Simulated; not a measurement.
# SnSeS (1T monolayer): band gap by G0W0 on PBEsol, part 2 of 2

How far does one-shot GW move the PBEsol gap of SnSeS (1T monolayer)?

PBEsol, then G0W0 on it, plane waves, PAW. Known limits of the many-body steps: not at the basis limit; coarse mesh for a sheet; no spin-orbit coupling.

So far. Step 2 (Bands along the symmetry lines): The gap is indirect, with the least direct gap 0.50 eV higher.

## (3) The quasiparticle correction

G0W0 replaces the xc potential by the self-energy, built once from these orbitals. Only a window of levels is corrected, while the sums run over the empty bands that the input names. This step takes PAW set soft_1 files.

This step: G0W0 on PBEsol, plane waves, PAW; PAW set soft_1.

input.yaml

```yaml
crystal:
  lattice:
    - [3.6969607494, 0.0, 0.0]
    - [-1.8484803747, 3.2016619258, 0.0]
    - [0.0, 0.0, 29.3]
  atoms:
    - { symbol: Sn, position: [0.0, 0.0, 0.5026077212] }
    - { symbol: S, position: [0.3333333333, 0.6666666667, 0.5523909744] }
    - { symbol: Se, position: [0.6666666667, 0.3333333333, 0.4476090256] }
  periodic: [true, true, false]
kpoints:
  mp_grid: { grid: [6, 6, 1] }
hamiltonian:
  xc: pbesol
  pseudopotentials: { kind: paw, paw: { folder: soft_1 }, xc_functional: pbe }
scf:
  occupations: { method: fixed }
  convergence: { dr2_threshold: 1.0e-10 }
gw:
  n_empty_bands: 511
  ecut_chi: 75.0
  qp_bands: [v2, c2]
  qp_kpoints: band_edges
  screening: { model: contour_deformation }
```

Command:

```console
> dft run input.yaml --threads 8 --pin off --max-ram 17510MiB --backend cpu --events-out ev --progress --plain --runs-dir out
```

Numbers of over 12 decimals in the logs are rounded to 6 here.

The log of the run:

```text
[...]
Crystal: 3 atoms, lattice volume = 346.807 Å³
Basis set: ecut = 420 eV, 6829 PW (Γ)
Bands: 22, of which v1, the nominal top of the filled ones, is band 18 counted from 1 (17 counted from 0)
Symmetry: 6 space group operations
[...]
k-points: 7 of 36 (time reversal used)
[...]
SCF iter   1: F=—  HF=-12260.395290 eV  |F-HF|=—  |Δ(HF+E_count)|=         —  Δρ=1.55e-2  dr2=1.25e0  ethr=3.10e-3  ⟨swp⟩=7.3  Hψ=817  notcnv=0  defer=13
[...]
SCF iter  12: F=-12260.008006 eV  HF=-12260.008006 eV  |F-HF|=3.09e-11  |Δ(HF+E_count)|=  1.07e-10  Δρ=7.26e-8  dr2=4.83e-11  ethr=1.00e-12  ⟨swp⟩=16.4  Hψ=940  notcnv=0
SCF 1 converged in 12 iterations: F = -12260.008006 eV  dr2 = 4.83e-11
[...]
NSCF: frozen V_eff on 7 k-points
G₀W₀ screening: q 1/7
[... further progress lines ...]
SCF converged after 12 iterations
Free energy (F): -12260.008006 eV
[...]
Internal energy: -12260.008006 eV  (E = F + TS)
E sigma→0 (E₀):  -12260.008006 eV
Fermi energy:    -6.078010 eV
[...]
--- Band table (eV; the first three rows and the last of 7) ---
  k-point 0: bands = [... 14 lower, -7.0469, -7.0469, -6.0780, -6.0780, -4.2632, -2.8129, -1.2579, -1.2579]
  k-point 1: bands = [... 14 lower, -7.5829, -7.4885, -7.2646, -6.1713, -3.6608, -2.0458, -0.9645, -0.6676]
  k-point 2: bands = [... 14 lower, -8.6082, -8.3514, -7.0430, -6.4389, -4.6532, -1.8074, -0.6119, -0.1123]
  k-point 6: bands = [... 14 lower, -9.9828, -9.7086, -7.2466, -7.0838, -4.0978, -0.7550, -0.6507, 0.7299]
--- G₀W₀: contour deformation, 7 samples at zero and on the imaginary axis and 3 off it, 36 q-points, 511 empty bands' worth ---
  eigenvalues of the whole cell's RPA ε∞ on this k-mesh (on a slab, of 1 + 4πα/V) = 1.1646, 3.0011, 3.0011; static W/v taken at q = 0 is 0.535199
  gw.qp_kpoints: band_edges: 6 of 7 stored k-points solved, in 1 pass; an edge of the gap read off the rows below is read off those points alone
    valence top: of the k-points left out ik 5 came nearest to being solved in a further pass, in band 18 (counted from 1, as in the quasiparticle table): it holds the edge there only if its correction is more favourable than any solved in that band by at least 0.758 eV; those differ by 0.102 eV
    conduction bottom: of the k-points left out ik 5 came nearest to being solved in a further pass, in band 19 (counted from 1, as in the quasiparticle table): it holds the edge there only if its correction is more favourable than any solved in that band by at least 0.939 eV; those differ by 0.106 eV
    ik  band        ε_KS         Σx   Σc(E_QP)       V_xc       Z   E_QP_lin       E_QP  E_QP is
     0    17     -6.0780   -17.7484     1.4961   -15.7776  0.7291    -6.5603    -6.5527  root
     0    18     -6.0780   -17.7484     1.4961   -15.7776  0.7291    -6.5603    -6.5527  root
     0    19     -4.2632   -11.0286    -3.0732   -14.7988  0.7672    -3.5462    -3.5663  root
     0    20     -2.8129    -8.3143    -3.7398   -12.7581  0.7720    -2.0930    -2.1089  root
     1    17     -7.2646   -16.9155     2.1860   -14.1238  0.7053    -7.8897    -7.8704  root
     1    18     -6.1713   -17.7678     1.5610   -15.7278  0.7256    -6.6580    -6.6502  root
     1    19     -3.6608   -11.6205    -3.3136   -15.6844  0.7404    -2.8883    -2.9106  root
     1    20     -2.0458    -7.8837    -3.7617   -12.3088  0.7698    -1.3697    -1.3823  root
     2    17     -7.0430   -17.3909     2.1666   -14.6191  0.7090    -7.6654    -7.6482  root
     2    18     -6.4389   -17.7434     1.6949   -15.5493  0.7198    -6.9476    -6.9380  root
     2    19     -4.6532   -10.6292    -3.0882   -14.4054  0.7510    -3.9508    -3.9652  root
     2    20     -1.8074    -7.8784    -3.8318   -12.3837  0.7604    -1.1240    -1.1339  root
     3    17     -7.0226   -17.3823     2.0925   -14.6957  0.7086    -7.6302    -7.6166  root
     3    18     -6.5734   -17.7399     1.7579   -15.4745  0.7161    -7.0906    -7.0809  root
     3    19     -5.2055   -10.6323    -2.8655   -14.1456  0.7532    -4.5461    -4.5577  root
     3    20     -1.9598    -7.7126    -3.8290   -12.2109  0.7708    -1.2774    -1.2905  root
     4    17     -7.2484   -16.9285     1.9324   -14.4646  0.7035    -7.7931    -7.7799  root
     4    18     -6.7498   -17.3467     1.9338   -14.8463  0.7160    -7.3298    -7.3164  root
     4    19     -3.7147   -11.7740    -3.3223   -15.8503  0.7325    -2.9371    -2.9607  root
     4    20     -1.1702    -7.7308    -4.0238   -12.4499  0.7630    -0.4558    -0.4749  root
     6    17     -7.2466   -17.3655     2.2604   -14.5318  0.6965    -7.8336    -7.8199  root
     6    18     -7.0838   -17.2334     1.9904   -14.6667  0.7098    -7.6737    -7.6601  root
     6    19     -4.0978   -11.0314    -3.2207   -14.9762  0.7381    -3.3548    -3.3737  root
     6    20     -0.7550    -7.8769    -4.0416   -12.5893  0.7517    -0.0657    -0.0843  root
```

Elapsed: 4.4 min, on 8 threads of Arm Neoverse V1, shared host; peak memory 8.6 GiB.

Numbers from this step:

```
bands summed                                 : 529
plane waves in the screening matrix          : 539
q-points in the mesh                         : 36
G0W0 gap on the mesh                         : 1.995 eV
k of the valence top                         : 0, 0, 0
k of the conduction bottom                   : 0, -0.5, 0
starting gap on the mesh                     : 0.8725 eV
Z at the valence top                         : 0.7291
Z at the conduction bottom                   : 0.7532
least direct G0W0 gap on the computed points : 2.523 eV
```

The gap on the mesh goes from 0.87 eV to 2.00 eV, a correction of +1.12 eV. Between the two edge states, bare exchange in place of the xc potential would open the gap by 5.48 eV, and correlation takes back 4.36 eV.

Limits: finite bands, cutoff and mesh; coarse mesh for a sheet; no spin-orbit coupling. v1 is the top filled band, c1 the lowest empty one. Levels before and after the correction, in eV, zero at the valence-band top of each column:

|  | conduction bottom | valence top |
| --- | --- | --- |
| Kohn-Sham | 0.87 | 0.00 |
| G0W0 | 2.00 | 0.00 |

|  | level | occupation | energy (eV) |
| --- | --- | --- | --- |
| Kohn-Sham | Γ v2-v1 | 2 | 0.000 |
| Kohn-Sham | Γ c1 | 0 | 1.815 |
| Kohn-Sham | Γ c2 | 0 | 3.265 |
| Kohn-Sham | (0 -0.5 0) v2 | 2 | -0.945 |
| Kohn-Sham | (0 -0.5 0) v1 | 2 | -0.495 |
| Kohn-Sham | (0 -0.5 0) c1 | 0 | 0.873 |
| Kohn-Sham | (0 -0.5 0) c2 | 0 | 4.118 |
| G0W0 | Γ v2-v1 | 2 | 0.000 |
| G0W0 | Γ c1 | 0 | 2.986 |
| G0W0 | Γ c2 | 0 | 4.444 |
| G0W0 | (0 -0.5 0) v2 | 2 | -1.064 |
| G0W0 | (0 -0.5 0) v1 | 2 | -0.528 |
| G0W0 | (0 -0.5 0) c1 | 0 | 1.995 |
| G0W0 | (0 -0.5 0) c2 | 0 | 5.262 |

How the two edges are built up, in eV (the quasiparticle level is the starting level plus Σx plus Σc less Vxc):

| run | edge | start | Σx | Σc | Vxc | Z | QP |
| --- | --- | --- | --- | --- | --- | --- | --- |
| G0W0 | valence top | -6.08 | -17.75 | 1.50 | -15.78 | 0.73 | -6.55 |
| G0W0 | conduction bottom | -5.21 | -10.63 | -2.87 | -14.15 | 0.75 | -4.56 |

## (4) Spin-orbit coupling

Spin-orbit coupling can split or shift the edges; a non-collinear run measures by how much.

This step: DFT, PBEsol with spin-orbit coupling, plane waves, PAW; PAW set soft_1.

input.yaml

```yaml
crystal:
  lattice:
    - [3.6969607494, 0.0, 0.0]
    - [-1.8484803747, 3.2016619258, 0.0]
    - [0.0, 0.0, 29.3]
  atoms:
    - { symbol: Sn, position: [0.0, 0.0, 0.5026077212] }
    - { symbol: S, position: [0.3333333333, 0.6666666667, 0.5523909744] }
    - { symbol: Se, position: [0.6666666667, 0.3333333333, 0.4476090256] }
  periodic: [true, true, false]
kpoints:
  mp_grid: { grid: [6, 6, 1] }
  band_path:
    path: [[0.0, 0.0, 0.0], [0.5, 0.0, 0.0], [0.3333333333, 0.3333333333, 0.0]]
    npoints: 1
hamiltonian:
  xc: pbesol
  pseudopotentials: { kind: paw_fr, paw: { folder: soft_1 }, xc_functional: pbe }
scf:
  occupations: { method: fermi_dirac, width: 0.02 }
  n_extra_bands: 10
magnetization:
  noncollinear: true
  spin_orbit: true
output:
  eigenvalues: true
```

The log of the run:

```text
[...]
non-collinear run that drives no moment, with spin-orbit: no starting moment large enough to seed its density (crystal.atoms[].spin), no starting occupations that ask for one, no magnetisation constraint and no magnetic field, so the semilocal B_xc is pinned to zero
Crystal: 3 atoms, lattice volume = 346.807 Å³
Basis set: ecut = 420 eV, 6829 PW (Γ)
Bands: 46, of which v1, the nominal top of the filled ones, is band 36 counted from 1 (35 counted from 0)
Symmetry: 6 space group operations + 6 with time reversal
[...]
k-points: 7 of 36 (time reversal used)
Projection manifold: j_resolved (fully-relativistic pseudo-atomic orbitals)
[...]
SCF iter   1: F=—  HF=-12262.639754 eV  |F-HF|=—  |Δ(HF+E_count)|=         —  Δρ=1.56e-2  dr2=1.26e0  dr2_m=0.00e0 (ungated)  ethr=3.10e-3  |M|=0.00e0 ∫|m|=0.00e0 μB  |m|>n=0.0e0 m-floor=0.0e0 τ_xc=0.0e0  β_m=0.30  ⟨swp⟩=16.4  Hψ=2382  notcnv=0  defer=2
[...]
SCF iter   9: F=-12262.259854 eV  HF=-12262.259854 eV  |F-HF|=1.98e-8  |Δ(HF+E_count)|=   3.28e-7  Δρ=6.16e-6  dr2=9.15e-8  dr2_m=0.00e0 (ungated)  ethr=2.78e-10  |M|=0.00e0 ∫|m|=0.00e0 μB  |m|>n=0.0e0 m-floor=0.0e0 τ_xc=0.0e0  ⟨swp⟩=19.6  Hψ=1896  notcnv=0
SCF 1 converged in 9 iterations: F = -12262.259854 eV  dr2 = 9.15e-8
[...]
SCF converged after 9 iterations
Magnetization: |M| = 0.0000 μB,  M = (+0.0000, +0.0000, +0.0000) μB
Absolute magnetization: 0.0000 μB (∫|m|)
  site 0: m = (+0.0000, +0.0000, +0.0000) μB, |m| = 0.0000 μB  (R = 1.07 Å)
  site 1: m = (+0.0000, +0.0000, +0.0000) μB, |m| = 0.0000 μB  (R = 1.07 Å)
  site 2: m = (+0.0000, +0.0000, +0.0000) μB, |m| = 0.0000 μB  (R = 1.10 Å)
Free energy (F): -12262.259854 eV
[...]
Internal energy: -12262.259854 eV  (E = F + TS)
E sigma→0 (E₀):  -12262.259854 eV
Fermi energy:    -5.575406 eV
[...]
--- Band table (eV; the first three rows and the last of 7) ---
  k-point 0: bands = [... 32 lower, -6.2147, -6.2147, -5.9331, -5.9331, -4.2519, -4.2519, -2.8524, -2.8524, ... 6 higher]
  k-point 1: bands = [... 32 lower, -7.2731, -7.2189, -6.1647, -6.1582, -3.6800, -3.6358, -2.1198, -2.0453, ... 6 higher]
  k-point 2: bands = [... 32 lower, -7.0529, -7.0494, -6.4293, -6.4273, -4.6640, -4.6312, -1.8451, -1.8060, ... 6 higher]
  k-point 6: bands = [... 32 lower, -7.3064, -7.2035, -7.0835, -7.0639, -4.1280, -4.0569, -0.8596, -0.7541, ... 6 higher]
  ° read free of the cell's end (the report's vacuum.weakly_bound_levels)
```

Run time: 8.4 s. Hardware: 8 threads; peak memory 1.8 GiB; 61 s of CPU time.

This step gave:

- gap: 0.7374 eV
- valence top at: Γ
- conduction bottom at: M
- least direct gap: 1.364 eV
- cell height: 29.30 Å
- thickness between outer atoms: 3.070 Å
- ionisation potential (top face): 6.092 eV
- electron affinity (top face): 5.354 eV

The gap stands −0.14 eV against PBEsol.

With spin-orbit coupling the PBEsol gap goes from 0.872 eV to 0.737 eV, a change of −0.135 eV, read at the same corners and edge points and on the mesh. Added to the G0W0 gap, 1.995 eV, it gives 1.860 eV.

## (5) What came out

| Quantity | Value |
| --- | --- |
| PBEsol gap | 0.87 eV, indirect |
| G0W0 gap on the mesh | 2.00 eV, from k = Γ to k = (0.000, -0.500, 0.000) |
| with the spin-orbit change | 1.86 eV |
| GW settings | 6×6×1 mesh, 511 empty bands, screening to 75 eV, PAW set soft_1 files |
| known limits | not at the basis limit; coarse mesh for a sheet |

The correction moves the gap on the mesh from 0.87 eV to 2.00 eV (+1.12 eV): the valence edge shifts by −0.47 eV and the conduction edge by +0.65 eV on the run's own scale; in a sheet such absolute shifts are far from their band limit. Z is 0.73 and 0.75 at the edges, as usual for well-defined quasiparticles. The GW step took 4.4 min, about 85 times the 3.1 s of the PBEsol step. The run is at finite bands, cutoff and mesh; with a second rung (224 bands and 41 eV gave 1.96 eV, 529 bands and 75 eV 2.00 eV), a line in one over the bands estimates the limit at 2.02 eV on this mesh. The mesh in the plane is coarse for a sheet; gap and any exciton binding can still move on denser ones.

[Paths, hosts, dates, memory and timing lines, banners, echoed tables and standing remarks are left out of the program output.]

[Logs are printed without paths, hosts, clocks, repeated set-up lines and the standing remarks that a program may print on its own settings, such as how far it seeks lower states.]

[Runs of the session that timed out or met a known fault of the program may be left out.]

[Cells called generated may have been cut or substituted from an entry of the Crystallography Open Database or the Materials Project.]

[Hosts, paths, dates, database ids (printed as entryN), source tags and the programs' standing remarks are cut or masked in the printed files.]
